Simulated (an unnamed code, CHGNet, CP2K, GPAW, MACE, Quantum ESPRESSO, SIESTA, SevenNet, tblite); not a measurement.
# GPAW on C(110) slab, H on the bottom face, stepped (108 atoms): settings against a plane-wave reference

Wanted: GPAW inputs and outputs for C(110) slab, H on the bottom face, stepped (108 atoms), checked against a plane-wave reference.

Method: the method is named at each step, in GPAW 26.7.0.

**1. The starting structure**

The cell holds 108 atoms: 84 C and 24 H. Cell: a = 10.089 Å, b = 10.701 Å, c = 14.673 Å, α = 90.0°, β = 90.0°, γ = 90.0°. It derives from C (diamond-structure). Diamond-structure C (a = 3.567 Å), (110) slab of 4 atomic planes, 4 x 3 surface cells, H on the broken bonds of the bottom face, 10 Å of vacuum; the top repeat layer removed from part of the cell (two steps); displaced by a Gaussian of 0.02 Å. Then every atom was moved at random, 0.03 Å r.m.s. a Cartesian component (hydrogen 0.6 of that). Regions: slab, 84 atoms (84 C); hydrogen, 24 atoms (24 H). Vacuum lies along c.

The yardstick, on the same geometry:

| Quantity | Value |
| --- | --- |
| method | Kohn-Sham DFT, PBE, SSSP efficiency 1.3.0 pseudopotentials, plane waves (Quantum ESPRESSO 7.5); sssp-pbe-1.3.0-efficiency, cutoffs 45/360 Ry, Γ point |
| r.m.s. force component | 1.589 eV/Å |
| longest force | 6.022 eV/Å |
| time | 2.8 min on 4 MPI ranks of Arm Neoverse V2, shared host |
| CPU time | 11 min |

**2. PBE, LCAO dzp, h 0.2 Å**

Method: Kohn-Sham DFT, PBE, PAW, atomic orbitals (dzp).

File run.py:

```python
import numpy as np
from ase.io import read
from gpaw import GPAW, FermiDirac
from ase.parallel import parprint as print

atoms = read("structure.xyz")
atoms.calc = GPAW(
    mode="lcao",
    basis="dzp",
    h=0.2,
    xc="PBE",
    kpts={"size": (1, 1, 1), "gamma": True},
    occupations=FermiDirac(0.05),
    maxiter=200,
    symmetry={"point_group": False},
    txt="gpaw.txt",
)
energy = atoms.get_potential_energy(force_consistent=True)
forces = atoms.get_forces()
print(f"energy {energy:.6f} eV")
print("forces (eV/A)")
for i, (a, f) in enumerate(zip(atoms, forces)):
    print(f"{i:4d} {a.symbol:2s} {f[0]:10.5f} {f[1]:10.5f} {f[2]:10.5f}")
print(f"Fermi level {atoms.calc.get_fermi_level():.4f} eV")
for k in range(len(atoms.calc.get_ibz_k_points())):
    for s in range(atoms.calc.get_number_of_spins()):
        e = atoms.calc.get_eigenvalues(kpt=k, spin=s)
        n = np.searchsorted(e, atoms.calc.get_fermi_level())
        print(f"k {k} spin {s} levels about the Fermi level:", np.round(e[max(n - 6, 0):n], 4).tolist(), "|", np.round(e[n:n + 6], 4).tolist())
```

File structure.xyz:

```xyz
108
Lattice="10.08900 0.00000 0.00000 0.00000 10.70100 0.00000 0.00000 0.00000 14.67336" Properties=species:S:1:pos:R:3 pbc="T T T"
C 8.79720 1.82891 5.90412
C 0.00666 0.87235 5.88475
C 10.04834 0.02301 7.15370
C 8.83110 2.70596 7.15884
C 8.80487 1.72661 8.33315
C 0.01645 0.94640 8.42383
C 10.08718 0.03371 9.66387
C 1.24882 1.76609 5.87756
C 2.52548 0.91825 5.89179
C 2.53244 10.64386 7.16500
C 1.20876 2.68809 7.14754
C 1.26980 1.81446 8.44555
C 2.46383 0.90969 8.41004
C 2.49309 10.67243 9.65316
C 1.26839 2.72950 9.64524
C 8.84947 5.36869 5.91014
C 0.01069 4.44413 5.89238
C 0.05105 3.58387 7.18437
C 8.81022 6.26779 7.15062
C 8.77844 5.35093 8.42207
C 10.05682 4.46531 8.37174
C 10.07790 3.58815 9.61311
C 3.80597 1.77562 5.88402
C 5.02916 0.89995 5.88211
C 5.03310 0.01295 7.18246
C 3.75291 2.70949 7.13521
C 3.77873 1.79830 8.40387
C 5.01686 0.84934 8.39815
C 3.76975 2.69965 9.70848
C 1.24962 5.32696 5.92217
C 2.50631 4.42208 5.88431
C 2.49874 3.60014 7.15458
C 1.25870 6.28438 7.13786
C 1.33064 5.39630 8.44936
C 2.52921 4.46692 8.38494
C 2.53426 3.57959 9.64098
C 1.26022 6.25420 9.67928
C 8.81214 8.91832 5.89898
C 10.06388 8.02896 5.91923
C 0.04177 7.13650 7.14226
C 8.83928 9.82095 7.16265
C 8.82061 8.92870 8.34767
C 10.06398 8.05946 8.34958
C 10.07286 7.09904 9.71729
C 6.31339 1.80590 5.87653
C 7.56403 0.88872 5.88504
C 7.55242 0.00364 7.13786
C 6.31703 2.66498 7.11130
C 6.32923 1.74298 8.39023
C 7.56322 0.81927 8.38260
C 3.77752 5.37704 5.89737
C 5.07103 4.52139 5.86656
C 5.02452 3.56557 7.14167
C 3.84209 6.28256 7.13698
C 3.83271 5.36120 8.45171
C 5.02281 4.48040 8.44745
[... 48 atom lines left out ...]
H 3.76925 9.54272 5.02137
H 5.02856 7.40766 4.96752
H 6.28898 9.54016 5.00083
H 7.57008 7.40338 4.99643
```

The run is started by

```console
$ OMP_NUM_THREADS=1 mpirun -np 2 gpaw python run.py > output.txt
```

The program printed:

```text
energy -775.974667 eV
forces (eV/A)
   0 C     1.45251   -3.16826    0.01515
   1 C    -1.14826    2.92391    1.16759
   2 C     2.37502   -0.95802   -0.42778
   3 C    -0.09680   -0.59254    0.23366
   4 C     0.81714    0.02250    0.34905
   5 C    -2.19606   -0.52362    1.13544
   6 C     2.69636   -3.93968   -1.24647
   7 C     0.12538   -0.05037    0.87597
   8 C     0.11257    0.46444    1.37966
   9 C    -0.75885    2.39050   -0.98159
  10 C     2.63252   -0.27211    0.07222
  11 C    -0.67930   -1.11479   -0.09963
  12 C     2.01348    0.21624    1.58955
  13 C     2.33085   -4.09739   -1.02767
  14 C    -2.74832    3.79567   -0.56283
  15 C    -0.85746   -1.76256   -0.18807
  16 C    -0.36248    1.83152    0.39459
  17 C    -3.03915   -0.84334   -2.34192
  18 C     0.78787   -0.23014    0.61958
  19 C     2.23196   -0.25281   -1.31772
  20 C     0.18803    2.20287    3.24313
  21 C     2.78490   -3.34321   -0.82572
  22 C    -1.48596   -0.67719    1.31693
  23 C     1.07811    1.34169    1.17374
[...]
100 H    -0.09827    0.15278   -0.47901
 101 H     0.20740   -0.41838   -1.03512
 102 H     0.08283    0.41245   -0.47655
 103 H     0.17726   -0.27021   -0.85543
 104 H     0.04251    0.90821   -1.46815
 105 H    -0.12240    0.04201   -0.01403
 106 H     0.08744    0.99979   -1.53523
 107 H     0.01157   -0.32552   -0.53091
Fermi level 1.0555 eV
k 0 spin 0 levels about the Fermi level: [0.2047, 0.3758, 0.4084, 0.8577, 0.9053, 1.054] | [1.0792, 1.1378, 1.2993, 1.3374, 1.394, 1.5257]
```

gpaw.txt:

```text
Input parameters:
  mode=LCAO(),
  basis={'default': 'dzp'},
  h=0.2,
  kpts=MonkhorstPack(size=(1, 1, 1), gamma=True),
  maxiter=200,
  occupations=Occupations(name='fermi-dirac', width=0.05, fixmagmom=False),
  symmetry=Symmetry(point_group=False),
  xc=XC(name='PBE')
Unit cell  # Å
| periodic |         x |         y |         z |   lengths |    angles |
|----------|-----------|-----------|-----------|-----------|-----------|
|      yes | 10.089000 |  0.000000 |  0.000000 | 10.089000 | 90.000000 |
|      yes |  0.000000 | 10.701000 |  0.000000 | 10.701000 | 90.000000 |
|      yes |  0.000000 |  0.000000 | 14.673360 | 14.673360 | 90.000000 |
Number of symmetries: 1
Symmetry operations  # r_c * U_cc + t_c -> r_c
|   | kind |            matrix            |
|---|------|------------------------------|
| 0 |  E   |  1, 0, 0,  0, 1, 0,  0, 0, 1 |
BZ-sampling:
  Number of BZ points: 1
  Number of IBZ points: 1
  Monkhorst-Pack size: [1, 1, 1]
  Monkhorst-Pack shift: [0, 0, 0]
[... lines left out ...]
      Number of RI-basis functions 0
Reference energy: -86620.525594  # eV
eigensolver:
density mixing:
  MSR1-Mixer
occupation numbers:
  Fermi-Dirac:
    width: 0.0500  # eV
FastPoissonSolver using
    Stencil: 6*3+1=19 point O(h^6) finite-difference Laplacian
xc functional:
  name: PBE with 2 nearest neighbor stencil
interpolation: tri-quintic # 5. degree polynomial
convergence criteria:
- Maximum [total energy] change in last 3 cyles: 0.0005 eV / valence electron
- Maximum integral of absolute [dens]ity change: 0.0001 electrons / valence electron
- Maximum integral of absolute [eigenst]ate change: 4e-08 eV^2 / valence electron
maximum number of iterations: 200
SCF iterations
|iter     |      energy | eigst |  dens |
|---------|-------------|-------|-------|
|iter:   1| -787.468843 |      c|       |
|iter:   2| -785.307079 |      c| -0.88 |
|iter:   3| -858.015060 |      c| -0.91 |
|iter:   4| -802.404295 |      c| -0.92 |
[...]
|iter:   9| -776.385663c|      c| -1.78 |
[...]
|iter:  11| -775.949042 |      c| -2.02 |
|iter:  12| -775.903677 |      c| -2.28 |
|iter:  13| -775.873129c|      c| -2.44 |
|iter:  14| -775.868928c|      c| -2.73 |
[...]
|iter:  20| -775.866608c|      c| -3.70 |
|iter:  21| -775.866427c|      c| -3.97 |
|iter:  22| -775.866514c|      c| -4.04c|
Converged in 22 steps
Energy contributions relative to reference atoms: (reference = -86620.525594)
Energy contributions:
  Kinetic:         556.576085
  Coulomb:        -557.903432
  Zero:             10.024628
  External:          0.000000
  Xc:             -784.455642
  Entropy:          -0.216305
  Spinorbit:         0.000000
  ----------------------------
  Free energy:    -775.974667
  Extrapolated:   -775.866514
dipole moment: (41.411989, -57.454562, -3.315729)  # |e|*Ang
Fermi level: 1.056
Eigenvalues  # (at kpt = [0.000, 0.000, 0.000])
| band index |      eig [eV] | occ [0-2] |
|------------|---------------|-----------|
|          0 |       -19.846 |     2.000 |
|        ... |               |           |
|        172 |         0.047 |     2.000 |
|        173 |         0.084 |     2.000 |
[...]
|        187 |         1.809 |     0.000 |
|        ... |               |           |
|        219 |         7.617 |     0.000 |
Gap: 0.025 eV
Transition (v -> c):
  (s=0, k=0, n=179, [0.00, 0.00, 0.00]) -> (s=0, k=0, n=180, [0.00, 0.00, 0.00])
No difference between direct/indirect transitions
```

Banners, paths, timers and routine set-up lines are dropped from the logs unmarked, and long logs keep their key lines alone; longer cuts are marked.

Against the reference:

```
r.m.s. force component                  : 1.615 eV/Å
r.m.s. difference of force components   : 190.2 meV/Å
longest difference of force vectors     : 591.2 meV/Å
force difference over r.m.s. force      : 11.96 %
slope of forces against the reference's : 1.009
correlation of force components         : 0.9931
```

Length of the force difference by element (eV/Å):

| element | atoms | mean | most |
| --- | --- | --- | --- |
| C | 84 | 0.25 | 0.44 |
| H | 24 | 0.48 | 0.59 |

A closer look about C10, picked at random: 9 atoms, nearest first, numbered in the order of the input, with positions taken from that point.

```csv
atom,x,y,z,distance (Å),bonds,Fx,Fy,Fz (eV/Å)
C10,0.00,0.00,0.00,0.00,4,-0.76,2.39,-0.98
C75,1.26,-0.84,-0.04,1.51,4,-0.63,1.37,1.31
C61,-1.27,-0.84,-0.02,1.52,4,-0.51,0.75,-0.69
C13,-0.07,0.97,1.25,1.58,4,2.01,0.22,1.59
C9,-0.01,0.98,-1.27,1.60,4,0.11,0.46,1.38
H88,-0.01,0.35,-2.15,2.18,1,0.01,-0.54,-1.08
C72,1.23,-1.70,-1.26,2.45,4,1.06,-3.00,0.57
C62,-1.26,-1.75,1.17,2.46,4,-2.00,0.56,3.17
C76,1.24,-1.69,1.30,2.47,4,1.18,-2.01,-0.68
```

Atoms are counted from 1 here, from 0 in the log.

Forces lie 12 % from the reference's.

**3. PBE, plane waves 550 eV**

Method: Kohn-Sham DFT, PBE, PAW, plane waves.

Edit run.py of step 2 so:

```diff
@@ -2,3 +2,3 @@
 from ase.io import read
-from gpaw import GPAW, FermiDirac
+from gpaw import GPAW, FermiDirac, PW
 from ase.parallel import parprint as print
@@ -7,5 +7,3 @@
 atoms.calc = GPAW(
-    mode="lcao",
-    basis="dzp",
-    h=0.2,
+    mode=PW(550),
     xc="PBE",
@@ -15,2 +13,3 @@
     symmetry={"point_group": False},
+    nbands=216,
     txt="gpaw.txt",
```

structure.xyz is that of step 2.

The program printed:

```text
energy -794.141819 eV
forces (eV/A)
   0 C     1.39370   -2.94555   -0.19897
   1 C    -1.05518    2.69415    0.93021
   2 C     2.24970   -0.94616   -0.45974
   3 C    -0.21755   -0.66270    0.24035
   4 C     0.90140   -0.16436    0.15325
   5 C    -2.25088   -0.47335    1.27899
   6 C     2.88990   -3.89132   -1.46292
   7 C     0.13256    0.03422    0.70035
   8 C     0.09442    0.35068    1.04739
   9 C    -0.76122    2.26170   -0.95094
  10 C     2.47952   -0.14310    0.10628
  11 C    -0.63996   -1.18038    0.02632
[...]
103 H     0.20225    0.01981   -0.49202
 104 H     0.03591    0.60138   -1.05467
 105 H    -0.12477    0.28998    0.30893
 106 H     0.09446    0.67142   -1.09421
 107 H     0.01428   -0.04641   -0.17551
Fermi level 0.9494 eV
k 0 spin 0 levels about the Fermi level: [-0.0281, 0.0936, 0.2712, 0.3003, 0.7521, 0.7997] | [0.9506, 0.9738, 1.0252, 1.1939, 1.228, 1.2881]
```

gpaw.txt:

```text
Input parameters:
  mode=PW(ecut=550.0),
  kpts=MonkhorstPack(size=(1, 1, 1), gamma=True),
  maxiter=200,
  nbands=216,
  occupations=Occupations(name='fermi-dirac', width=0.05, fixmagmom=False),
  symmetry=Symmetry(point_group=False),
  xc=XC(name='PBE')
[... lines left out ...]
  Converge bands: occupied
[... lines left out ...]
  Fermi-Dirac:
[... lines left out ...]
convergence criteria:
- Maximum [total energy] change in last 3 cyles: 0.0005 eV / valence electron
[... lines left out ...]
Converged in 23 steps
[... lines left out ...]
  Free energy:    -794.141819
[... lines left out ...]
Fermi level: 0.949
[... lines left out ...]
|          0 |       -19.905 |     2.000 |
|        ... |               |           |
|        171 |        -0.173 |     2.000 |
|        172 |        -0.040 |     2.000 |
[...]
|        186 |         1.518 |     0.000 |
|        ... |               |           |
|        215 |         6.806 |     0.000 |
Gap: 0.151 eV
Transition (v -> c):
  (s=0, k=0, n=178, [0.00, 0.00, 0.00]) -> (s=0, k=0, n=179, [0.00, 0.00, 0.00])
No difference between direct/indirect transitions
```

Numbers from this run, and their distance from the reference:

```
r.m.s. force component                  : 1.591 eV/Å
r.m.s. difference of force components   : 10.76 meV/Å
longest difference of force vectors     : 31.46 meV/Å
force difference over r.m.s. force      : 0.6772 %
slope of forces against the reference's : 1.001
correlation of force components         : 1
```

Against the first run (12 %), the force difference from the reference is 0.68 %.

**4. PBE, LCAO dzp, h 0.2 Å, other mixer settings**

Method: Kohn-Sham DFT, PBE, PAW, atomic orbitals (dzp).

Edit run.py of step 3 so:

```diff
@@ -2,3 +2,3 @@
 from ase.io import read
-from gpaw import GPAW, FermiDirac, PW
+from gpaw import GPAW, FermiDirac, Mixer
 from ase.parallel import parprint as print
@@ -7,3 +7,5 @@
 atoms.calc = GPAW(
-    mode=PW(550),
+    mode="lcao",
+    basis="dzp",
+    h=0.2,
     xc="PBE",
@@ -11,5 +13,5 @@
     occupations=FermiDirac(0.05),
+    mixer=Mixer(0.03, 7, 100),
     maxiter=200,
     symmetry={"point_group": False},
-    nbands=216,
     txt="gpaw.txt",
```

structure.xyz is that of step 3.

The program printed:

```text
energy -775.974642 eV
forces (eV/A)
   0 C     1.45107   -3.16976    0.01869
   1 C    -1.14798    2.92448    1.16928
   2 C     2.37491   -0.95444   -0.42572
   3 C    -0.09953   -0.59497    0.23643
   4 C     0.80956    0.02912    0.36922
   5 C    -2.19843   -0.52435    1.14059
   6 C     2.69402   -3.92972   -1.23114
   7 C     0.12589   -0.05128    0.87725
   8 C     0.11232    0.46477    1.38124
   9 C    -0.75928    2.39064   -0.98116
  10 C     2.63329   -0.26937    0.07247
  11 C    -0.67726   -1.11250   -0.09890
  12 C     2.01460    0.21586    1.59336
  13 C     2.33510   -4.09627   -1.03374
  14 C    -2.74665    3.79721   -0.57360
  15 C    -0.85763   -1.76349   -0.18732
  16 C    -0.36291    1.83242    0.39563
  17 C    -3.03781   -0.84582   -2.34439
  18 C     0.78927   -0.22971    0.61532
  19 C     2.23397   -0.26068   -1.33253
  20 C     0.18960    2.20022    3.24280
  21 C     2.78186   -3.34303   -0.82536
  22 C    -1.48566   -0.67775    1.31903
  23 C     1.07818    1.34328    1.17686
[...]
100 H    -0.09821    0.15277   -0.47927
 101 H     0.20740   -0.41867   -1.03525
 102 H     0.08269    0.41238   -0.47741
 103 H     0.17725   -0.27046   -0.85600
 104 H     0.04249    0.90808   -1.46848
 105 H    -0.12263    0.04223   -0.01455
 106 H     0.08730    0.99974   -1.53534
 107 H     0.01156   -0.32520   -0.53175
Fermi level 1.0554 eV
k 0 spin 0 levels about the Fermi level: [0.2047, 0.3756, 0.4083, 0.8579, 0.9051, 1.054] | [1.0787, 1.1378, 1.2992, 1.3372, 1.3941, 1.5256]
```

gpaw.txt:

```text
Input parameters:
  mode=LCAO(),
  basis={'default': 'dzp'},
  h=0.2,
  kpts=MonkhorstPack(size=(1, 1, 1), gamma=True),
  maxiter=200,
  mixer=Pulay(name='pulay', nmaxold=7, beta=0.03, weight=100, sigma=0.015, g_ss=None),
  occupations=Occupations(name='fermi-dirac', width=0.05, fixmagmom=False),
  symmetry=Symmetry(point_group=False),
  xc=XC(name='PBE')
Unit cell  # Å
[... lines left out ...]
  Fermi-Dirac:
[... lines left out ...]
convergence criteria:
- Maximum [total energy] change in last 3 cyles: 0.0005 eV / valence electron
[... lines left out ...]
Converged in 25 steps
[... lines left out ...]
  Coulomb:        -558.830598
  Zero:             10.137339
  External:          0.000000
  Xc:             -784.518323
  Entropy:          -0.216348
  Spinorbit:         0.000000
  ----------------------------
  Free energy:    -775.974642
  Extrapolated:   -775.866468
dipole moment: (41.412377, -57.451953, -3.315500)  # |e|*Ang
Fermi level: 1.055
Eigenvalues  # (at kpt = [0.000, 0.000, 0.000])
| band index |      eig [eV] | occ [0-2] |
|------------|---------------|-----------|
|          0 |       -19.847 |     2.000 |
|        ... |               |           |
|        172 |         0.047 |     2.000 |
|        173 |         0.084 |     2.000 |
[...]
|        187 |         1.809 |     0.000 |
|        ... |               |           |
|        219 |         7.617 |     0.000 |
Gap: 0.025 eV
Transition (v -> c):
  (s=0, k=0, n=179, [0.00, 0.00, 0.00]) -> (s=0, k=0, n=180, [0.00, 0.00, 0.00])
No difference between direct/indirect transitions
```

Hardware: 2 MPI ranks.

Numbers from this run, and their distance from the reference:

```
r.m.s. force component                          : 1.615 eV/Å
r.m.s. difference of force components           : 190 meV/Å
longest difference of force vectors             : 591.2 meV/Å
force difference over r.m.s. force              : 11.96 %
slope of forces against the reference's         : 1.009
correlation of force components                 : 0.9931
energy less the same-level run's                : 0.0002 meV/atom
r.m.s. force difference from the same-level run : 7.826 meV/Å
```

Against the first run (12 %), the force difference from the reference is 12 %: another solver or mixer reaches the same state.

(Part 1 of 2 ends here.)

[Also dropped from logs without a mark: logging warnings of Python, and SIESTA's first energy breakdown and zero terms.]

[Logs are printed without paths, hosts, clocks, repeated set-up lines and the standing remarks that a program may print on its own settings, such as how far it seeks lower states.]

[Hosts, paths, dates, database ids (printed as entryN), source tags and the programs' standing remarks are cut or masked in the printed files.]
